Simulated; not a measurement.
```
! title: Cu wire along [110], 17 atoms a period: bands along the axis
! method: DFT PBE, plane waves, PAW; relaxation of a wire's period; PAW set soft_1 (and 1 further level or step)
! program: unnamed code
! settings of one run: cutoff 420 eV, 1×1×32 k-mesh, Fermi-Dirac occupations, smearing width 0.05 eV, PAW set soft 1
! cost: 2 runs, 9.2 min in all on 4 threads of Arm Neoverse V1, shared host (the runs of this entry)
! notes: Values taken over the cell’s volume include its vacuum.
! cell length, PBE: 2.503 Å
! ballistic conductance by band crossings, a lower bound, PBE: 13 G₀
CELL_PARAMETERS angstrom
14.06000 0.00000 0.00000
0.00000 14.50000 0.00000
0.00000 0.00000 2.50260
ATOMIC_POSITIONS crystal
Cu 0.24451 0.32742 0.00000
Cu 0.24005 0.50001 0.00000
Cu 0.50000 0.32044 0.00000
Cu 0.50000 0.50001 0.00000
Cu 0.75549 0.32742 0.00000
Cu 0.75995 0.50001 0.00000
Cu 0.36964 0.24105 0.50000
Cu 0.37002 0.41331 0.50000
Cu 0.37002 0.58672 0.50000
Cu 0.36964 0.75898 0.50000
Cu 0.63036 0.24105 0.50000
Cu 0.62998 0.41331 0.50000
Cu 0.62998 0.58672 0.50000
Cu 0.63036 0.75898 0.50000
Cu 0.24451 0.67260 0.00000
Cu 0.50000 0.67959 0.00000
Cu 0.75549 0.67260 0.00000
```

[Logs are printed without paths, hosts, clocks, repeated set-up lines and the standing remarks that a program may print on its own settings, such as how far it seeks lower states.]

[Hosts, paths, dates, database ids (printed as entryN), source tags and the programs' standing remarks are cut or masked in the printed files.]
